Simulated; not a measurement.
# W(100) / 2 × (2 Mo(100), 2 W(100)) / W(100): do interface resistances add?

Do coherent reflections add up in W(100) / 2 × (2 Mo(100), 2 W(100)) / W(100)?

Program: an electronic-structure code. Level of theory: plane-wave DFT, PBE, PAW files; ballistic transport by layer matching (Landauer), zero bias. Results are calculated unless marked as measured.

Most raw output is cut from this account.

## Step 1: Starting point

The cell holds 16 atoms: 12 W and 4 Mo. Cell: a = 3.165 Å, b = 3.165 Å, c = 25.212 Å, α = 90.0°, β = 90.0°, γ = 90.0°. It derives from W and Mo. Regions: lead, 10 atoms (10 W); films, 6 atoms (4 Mo and 2 W). The structure is stacked along c, and the current runs across the ab planes.

## Step 2: With 2 films

The film is laid into the lead at the lead's in-plane lattice, and the cell closes on the lead's own image. The mesh across the current, 24×24, is finer than the density's, because channels open and close sharply across the zone. Energies from -1 to 1 eV in steps of 0.036 eV cover the slope of the Fermi function at 300 K, so the program can form a conductance.

input.yaml

```yaml
crystal:
  lattice:
    - [3.1648, 0.0, 0.0]
    - [0.0, 3.1648, 0.0]
    - [0.0, 0.0, 25.2121995564]
  atoms:
    - { symbol: W, position: [0.0, 0.0, 0.0313816333] }
    - { symbol: W, position: [0.5, 0.5, 0.0941448998] }
    - { symbol: W, position: [0.0, 0.0, 0.1569081663] }
    - { symbol: W, position: [0.5, 0.5, 0.2196714328] }
    - { symbol: W, position: [0.0, 0.0, 0.2824346993] }
    - { symbol: Mo, position: [0.5, 0.5, 0.3446714328] }
    - { symbol: Mo, position: [0.0, 0.0, 0.4063816333] }
    - { symbol: W, position: [0.5, 0.5, 0.4686183667] }
    - { symbol: W, position: [0.0, 0.0, 0.5313816333] }
    - { symbol: Mo, position: [0.5, 0.5, 0.5936183667] }
    - { symbol: Mo, position: [0.0, 0.0, 0.6553285672] }
    - { symbol: W, position: [0.5, 0.5, 0.7175653007] }
    - { symbol: W, position: [0.0, 0.0, 0.7803285672] }
    - { symbol: W, position: [0.5, 0.5, 0.8430918337] }
    - { symbol: W, position: [0.0, 0.0, 0.9058551002] }
    - { symbol: W, position: [0.5, 0.5, 0.9686183667] }
kpoints:
  mp_grid: { grid: [12, 12, 1] }
hamiltonian:
  xc: pbe
scf:
  occupations: { method: fermi_dirac, width: 0.1 }
output:
  transmission: { leads: [[0, 1]], kmesh: [24, 24], e_range: [-1.0, 1.0], de: 0.036 }
  write_potential: true
  write_density: true
  volumetric_format: npy
  elf: true
```

On the command line:

```bash
> dft run input.yaml --threads 4 --pin off --max-ram 8192MiB --backend cpu --events-out ev --progress --plain --runs-dir out
```

It took 5.1 min on 4 threads of Arm Neoverse V2, shared host; peak memory 1.3 GiB; 16 min of CPU time.

Numbers from this step:

| Item | Value |
| --- | --- |
| free energy | -144442.0333 eV |
| energy at zero smearing | -144441.8978 eV |
| Fermi energy | 22.28 eV |
| cell area | 10.02 Å² |
| step of the lead's potential | 1.3 meV |
| ballistic conductance of the lead | 9.51e14 S/m² |
| estimated errors of the lead's conductance | 0, 6.7, 2 % (band edges, k-mesh, distance from neutral) |
| lead conductance per cell | 1.229 G₀ |
| conductance of the junction | 8.68e14 S/m² |
| junction conductance per cell | 1.122 G₀ |
| estimated errors of the junction's conductance | 0.2, 0.2, 6.6, 95.6, 1.8 % (energy step, band edges, k-mesh, leads' steps, distance from neutral) |
| area resistance that the stack adds (contact term taken off, spin by spin) | 0.1008 fΩ m² |

Per spin. Transmission, zone mean against energy, zero at the Fermi level:

energy (eV), transmission, zone mean and a bar from the least value:
```
   -1.000       1.23 ######
   -0.928       1.20 #####
   -0.856       1.17 ####
   -0.784       1.19 ####
   -0.712       1.19 #####
   -0.676       1.17 ####
   -0.604       1.11 ##
   -0.532       1.11 ##
   -0.460       1.06 
   -0.388       1.06 
   -0.316       1.10 #
   -0.244       1.12 ##
   -0.172       1.12 ##
   -0.100       1.09 #
   -0.028       1.08 #
    0.008       1.12 ##
    0.080       1.17 ####
    0.152       1.27 #######
    0.224       1.36 ###########
    0.296       1.43 #############
    0.368       1.55 #################
    0.440       1.66 #####################
    0.512       1.66 #####################
    0.584       1.67 #####################
    0.656       1.78 #########################
    0.692       1.84 ###########################
    0.764       1.87 ############################
    0.836       1.85 ############################
    0.908       1.92 ##############################
    0.980       1.92 ##############################
```

Per spin. Open channels, zone mean, lead against energy, zero at the Fermi level:

energy (eV), open channels, zone mean, lead and a bar from the least value:
```
   -1.000       1.32 #####
   -0.892       1.27 ###
   -0.820       1.27 ###
   -0.712       1.29 ####
   -0.640       1.23 ##
   -0.532       1.20 #
   -0.424       1.15 
   -0.352       1.15 
   -0.244       1.20 #
   -0.136       1.21 ##
   -0.064       1.17 #
    0.008       1.23 ##
    0.044       1.27 ###
    0.116       1.33 #####
    0.224       1.53 ##########
    0.332       1.66 ##############
    0.404       1.83 ##################
    0.512       1.86 ###################
    0.620       1.98 ######################
    0.692       2.12 ##########################
    0.800       2.15 ###########################
    0.872       2.17 ###########################
    0.980       2.27 ##############################
```

Transmission over k1 and k2. At 0.0080 eV from the Fermi level.

Ten even steps from '_' (0.00) to '@' (3.96):
```
====..____________::@@@@@@@@@@::____________..==
==..______________::::--##--::::______________..
____________________::++++++::__________________
____________________==++**++==__________________
__________________::::**##**::::________________
________________::::==++++++==::::______________
______________::::--++==++==++--::::____________
____________::::::++==========++::::::__________
::::::____::::--++====##%%##====++--::::____::::
@@@@::::==::==++====@@@@@@@@@@====++==::==::::@@
@@@@--++++**++====##@@@@@@@@@@##====++**++++--@@
@@@@##++**##++++==%%@@@@@@@@@@%%==++++##**++##@@
@@@@--++++**++====##@@@@@@@@@@##====++**++++--@@
@@@@::::==::==++====@@@@@@@@@@====++==::==::::@@
::::::____::::--++====##%%##====++--::::____::::
____________::::::++==========++::::::__________
______________::::--++==++==++--::::____________
________________::::==++++++==::::______________
__________________::::**##**::::________________
____________________==++**++==__________________
____________________::++++++::__________________
==..______________::::--##--::::______________..
====..____________::@@@@@@@@@@::____________..==
======____________::@@@@@@@@@@::____________====
```
Columns: k1 (b1) from -0.5 to 0.458; rows upwards: k2 (b2) from -0.5 to 0.458.

Open channels over k1 and k2. At 0.0080 eV from the Fermi level.

Ten even steps from '0' (0.00) to '9' (4.00):
```
552000000299999200000025
520000000227972200000002
000000000025552000000000
000000000055755000000000
000000000227772200000000
000000002255555220000000
000000022555555522000000
000000222555555522200000
522002255559995555220022
992252555599999555525229
997557555999999955575579
999577555999999955577599
997557555999999955575579
992252555599999555525229
522002255559995555220022
000000222555555522200000
000000022555555522000000
000000002255555220000000
000000000227772200000000
000000000055755000000000
000000000025552000000000
520000000227972200000002
552000000299999200000025
555000000599999500000055
```
Columns: k1 (b1) from -0.5 to 0.458; rows upwards: k2 (b2) from -0.5 to 0.458.

ELF in the ca plane at fractional y = 0.000, with atoms of W and Mo within 0.2 Å of it. It is the smooth field of the valence electrons, not physical close to the nuclei.

Values, 5 rows by 16 columns, each cell a mean:
```
0.51 0.46 0.35 0.47 0.51 0.34 0.41 0.55 0.33 0.37 0.65 0.33 0.34 0.56 0.38 0.31
0.28 0.32 0.47 0.31 0.28 0.46 0.35 0.27 0.42 0.35 0.25 0.39 0.42 0.26 0.37 0.41
0.38 0.42 0.44 0.42 0.38 0.44 0.45 0.35 0.43 0.42 0.31 0.44 0.46 0.34 0.44 0.42
0.35 0.34 0.46 0.34 0.34 0.44 0.34 0.36 0.40 0.33 0.38 0.36 0.39 0.37 0.35 0.38
0.47 0.45 0.30 0.45 0.47 0.29 0.42 0.46 0.31 0.38 0.61 0.32 0.33 0.46 0.39 0.29
```
Columns run along c (16.0 Å, from fractional 0.00 to 0.63 of the cell), rows up along a (3.2 Å). Atoms in or near the plane, at fractional coordinates: W at (0.03, 0.00), W at (0.16, 0.00), W at (0.28, 0.00), Mo at (0.41, 0.00), W at (0.53, 0.00).

Valence density in the ca plane at fractional y = 0.000, with atoms of W and Mo within 0.2 Å of it. It is the smooth field of the valence electrons, not physical close to the nuclei.

Values in e/Å³, 5 rows by 16 columns, each cell a mean:
```
3.2 2.4 0.3 2.5 3.1 0.3 1.7 3.8 0.4 1.1 4.6 0.7 0.7 4.1 1.2 0.4
0.6 0.5 0.3 0.5 0.6 0.3 0.4 0.6 0.3 0.3 0.6 0.3 0.3 0.6 0.4 0.3
0.3 0.3 0.3 0.3 0.3 0.3 0.3 0.3 0.3 0.3 0.3 0.3 0.3 0.3 0.3 0.3
1.1 0.9 0.3 0.9 1.1 0.3 0.6 1.3 0.3 0.5 1.4 0.4 0.4 1.4 0.5 0.3
3.7 2.9 0.3 3.0 3.6 0.3 2.1 4.3 0.5 1.4 5.6 0.8 0.8 4.6 1.5 0.5
```
Columns run along c (16.0 Å, from fractional 0.00 to 0.63 of the cell), rows up along a (3.2 Å). Atoms in or near the plane, at fractional coordinates: W at (0.03, 0.00), W at (0.16, 0.00), W at (0.28, 0.00), Mo at (0.41, 0.00), W at (0.53, 0.00).

Electrostatic potential energy in the ca plane at fractional y = 0.000, with atoms of W and Mo within 0.2 Å of it. With pseudopotentials it is smooth inside the atoms' cores, unlike the true potential.

Values in eV, 5 rows by 16 columns, each cell a mean:
```
-25 -15  21 -15 -24  20  -5 -32  16   3 -38  11  11 -34   2  17
 12  15  23  15  12  22  18  10  22  20  10  21  21   9  19  22
 22  22  23  22  22  23  22  21  23  23  22  23  23  21  23  23
  2   7  22   7   2  22  12  -2  21  16  -4  19  19  -4  15  21
-33 -21  20 -22 -32  19 -11 -40  14  -2 -46   7   8 -42  -2  15
```
Columns run along c (16.0 Å, from fractional 0.00 to 0.63 of the cell; values clipped at the 3rd and 97th percentile), rows up along a (3.2 Å). Atoms in or near the plane, at fractional coordinates: W at (0.03, 0.00), W at (0.16, 0.00), W at (0.28, 0.00), Mo at (0.41, 0.00), W at (0.53, 0.00).

The lead's potential steps by 1.3 meV from period to period, small in itself. The program estimates the junction's conductance to 6.6 % from the k-mesh, 1.8 % from the leads' distance from neutral and 96 % from their steps; more lead layers would test the latter.

By hand: 1/G − 1/G_lead = 1/0.8678 − 1/0.9507 = 0.100 fΩ m² with G in 10¹⁵ S/m².

## Step 3: With 3 films, bilayers 3

The stack now holds 3 films; the k-mesh follows the cell, and the energies span -0.27 to 0.27 eV.

System of this step: W(100) / 3 × (2 Mo(100), 2 W(100)) / W(100). The cell holds 20 atoms: 14 W and 6 Mo. Cell: a = 3.165 Å, b = 3.165 Å, c = 31.489 Å, α = 90.0°, β = 90.0°, γ = 90.0°. It derives from W and Mo. Regions: lead, 10 atoms (10 W); films, 10 atoms (6 Mo and 4 W). The structure is stacked along c, and the current runs across the ab planes.

input.yaml

```yaml
crystal:
  lattice:
    - [3.1648, 0.0, 0.0]
    - [0.0, 3.1648, 0.0]
    - [0.0, 0.0, 31.4886993345]
  atoms:
    - { symbol: W, position: [0.0, 0.0, 0.0251264745] }
    - { symbol: W, position: [0.5, 0.5, 0.0753794234] }
    - { symbol: W, position: [0.0, 0.0, 0.1256323724] }
    - { symbol: W, position: [0.5, 0.5, 0.1758853213] }
    - { symbol: W, position: [0.0, 0.0, 0.2261382703] }
    - { symbol: Mo, position: [0.5, 0.5, 0.2759696376] }
    - { symbol: Mo, position: [0.0, 0.0, 0.3253794234] }
    - { symbol: W, position: [0.5, 0.5, 0.3752107908] }
    - { symbol: W, position: [0.0, 0.0, 0.4254637397] }
    - { symbol: Mo, position: [0.5, 0.5, 0.4752951071] }
    - { symbol: Mo, position: [0.0, 0.0, 0.5247048929] }
    - { symbol: W, position: [0.5, 0.5, 0.5745362603] }
    - { symbol: W, position: [0.0, 0.0, 0.6247892092] }
    - { symbol: Mo, position: [0.5, 0.5, 0.6746205766] }
    - { symbol: Mo, position: [0.0, 0.0, 0.7240303624] }
    - { symbol: W, position: [0.5, 0.5, 0.7738617297] }
    - { symbol: W, position: [0.0, 0.0, 0.8241146787] }
    - { symbol: W, position: [0.5, 0.5, 0.8743676276] }
    - { symbol: W, position: [0.0, 0.0, 0.9246205766] }
    - { symbol: W, position: [0.5, 0.5, 0.9748735255] }
kpoints:
  mp_grid: { grid: [12, 12, 1] }
hamiltonian:
  xc: pbe
scf:
  occupations: { method: fermi_dirac, width: 0.1 }
output:
  transmission:
    leads: [[0, 1]]
    kmesh: [24, 24]
    e_range: [-0.27, 0.27]
    de: 0.036
  write_potential: true
  write_density: true
  volumetric_format: npy
```

Elapsed: 2.5 min, on 4 threads; peak memory 1.9 GiB; 7.6 min of CPU time.

This step gave:

| Item | Value |
| --- | --- |
| free energy | -175123.7364 eV |
| energy at zero smearing | -175123.5600 eV |
| Fermi energy | 22.20 eV |
| ballistic conductance of the lead | 9.42e14 S/m² |
| estimated errors of the lead's conductance | 0, 6.6, 3 % (band edges, k-mesh, distance from neutral) |
| lead conductance per cell | 1.218 G₀ |
| conductance of the junction | 8.65e14 S/m² |
| junction conductance per cell | 1.118 G₀ |
| estimated errors of the junction's conductance | 0.3, 0.2, 6.4, 0.4, 2.2 % (energy step, band edges, k-mesh, leads' steps, distance from neutral) |
| area resistance that the stack adds (contact term taken off, spin by spin) | 0.09459 fΩ m² |

Per spin. Transmission, zone mean against energy, zero at the Fermi level:

```csv
energy (eV),"transmission, zone mean"
-0.270,1.10
-0.234,1.10
-0.198,1.12
-0.162,1.12
-0.126,1.11
-0.090,1.09
-0.054,1.07
-0.018,1.08
0.018,1.13
0.054,1.14
0.090,1.18
0.126,1.22
0.162,1.25
0.198,1.28
0.234,1.36
0.270,1.40
```

The conductance of the junction is 8.6e14 S/m², 0.33 % under the 8.7e14 S/m² of the last finished run, within the error estimates, leads' steps apart, of 6.6 and 6.4 %.

## Step 4: With 4 films, bilayers 4

The stack now holds 4 films; the k-mesh follows the cell, and the energies span -0.27 to 0.27 eV.

System of this step: W(100) / 4 × (2 Mo(100), 2 W(100)) / W(100). The cell holds 24 atoms: 16 W and 8 Mo. Cell: a = 3.165 Å, b = 3.165 Å, c = 37.765 Å, α = 90.0°, β = 90.0°, γ = 90.0°. It derives from W and Mo. Regions: lead, 10 atoms (10 W); films, 14 atoms (8 Mo and 6 W). The structure is stacked along c, and the current runs across the ab planes.

input.yaml

```yaml
crystal:
  lattice:
    - [3.1648, 0.0, 0.0]
    - [0.0, 3.1648, 0.0]
    - [0.0, 0.0, 37.7651991127]
  atoms:
    - { symbol: W, position: [0.0, 0.0, 0.0209505052] }
    - { symbol: W, position: [0.5, 0.5, 0.0628515156] }
    - { symbol: W, position: [0.0, 0.0, 0.1047525259] }
    - { symbol: W, position: [0.5, 0.5, 0.1466535363] }
    - { symbol: W, position: [0.0, 0.0, 0.1885545467] }
    - { symbol: Mo, position: [0.5, 0.5, 0.2301040415] }
    - { symbol: Mo, position: [0.0, 0.0, 0.2713020208] }
    - { symbol: W, position: [0.5, 0.5, 0.3128515156] }
    - { symbol: W, position: [0.0, 0.0, 0.3547525259] }
    - { symbol: Mo, position: [0.5, 0.5, 0.3963020208] }
    - { symbol: Mo, position: [0.0, 0.0, 0.4375] }
    - { symbol: W, position: [0.5, 0.5, 0.4790494948] }
    - { symbol: W, position: [0.0, 0.0, 0.5209505052] }
    - { symbol: Mo, position: [0.5, 0.5, 0.5625] }
    - { symbol: Mo, position: [0.0, 0.0, 0.6036979792] }
    - { symbol: W, position: [0.5, 0.5, 0.6452474741] }
    - { symbol: W, position: [0.0, 0.0, 0.6871484844] }
    - { symbol: Mo, position: [0.5, 0.5, 0.7286979792] }
    - { symbol: Mo, position: [0.0, 0.0, 0.7698959585] }
    - { symbol: W, position: [0.5, 0.5, 0.8114454533] }
    - { symbol: W, position: [0.0, 0.0, 0.8533464637] }
    - { symbol: W, position: [0.5, 0.5, 0.8952474741] }
    - { symbol: W, position: [0.0, 0.0, 0.9371484844] }
    - { symbol: W, position: [0.5, 0.5, 0.9790494948] }
kpoints:
  mp_grid: { grid: [12, 12, 1] }
hamiltonian:
  xc: pbe
scf:
  occupations: { method: fermi_dirac, width: 0.1 }
output:
  transmission:
    leads: [[0, 1]]
    kmesh: [24, 24]
    e_range: [-0.27, 0.27]
    de: 0.036
  write_potential: true
  write_density: true
  volumetric_format: npy
```

Elapsed: 2.9 min, on 4 threads; peak memory 2.5 GiB; 9.8 min of CPU time.

This step gave:

* free energy: -205805.4942 eV
* energy at zero smearing: -205805.2964 eV
* Fermi energy: 22.18 eV
* step of the lead's potential: 1.5 meV
* ballistic conductance of the lead: 9.68e14 S/m²
* estimated errors of the lead's conductance: 0, 6.8, 0.2 % (band edges, k-mesh, distance from neutral)
* lead conductance per cell: 1.251 G₀
* conductance of the junction: 8.51e14 S/m²
* junction conductance per cell: 1.100 G₀
* estimated errors of the junction's conductance: 0, 0.2, 6.4, 13.7, 0.2 % (energy step, band edges, k-mesh, leads' steps, distance from neutral)
* area resistance that the stack adds (contact term taken off, spin by spin): 0.1421 fΩ m²

Per spin. The transmission, zone mean by energy, zero at the Fermi level:

```csv
energy (eV),"transmission, zone mean"
-0.270,1.10
-0.234,1.09
-0.198,1.09
-0.162,1.09
-0.126,1.07
-0.090,1.06
-0.054,1.05
-0.018,1.08
0.018,1.11
0.054,1.14
0.090,1.17
0.126,1.23
0.162,1.26
0.198,1.34
0.234,1.37
0.270,1.38
```

The conductance of the junction is 8.5e14 S/m², 1.6 % under the 8.6e14 S/m² of the last finished run, within the error estimates, leads' steps apart, of 6.4 and 6.4 %. The estimate from the leads' steps, 14 %, is larger still.

(Part 1 of 2 ends here.)

[Logs are printed without paths, hosts, clocks, repeated set-up lines and the standing remarks that a program may print on its own settings, such as how far it seeks lower states.]

[Hosts, paths, dates, database ids (printed as entryN), source tags and the programs' standing remarks are cut or masked in the printed files.]
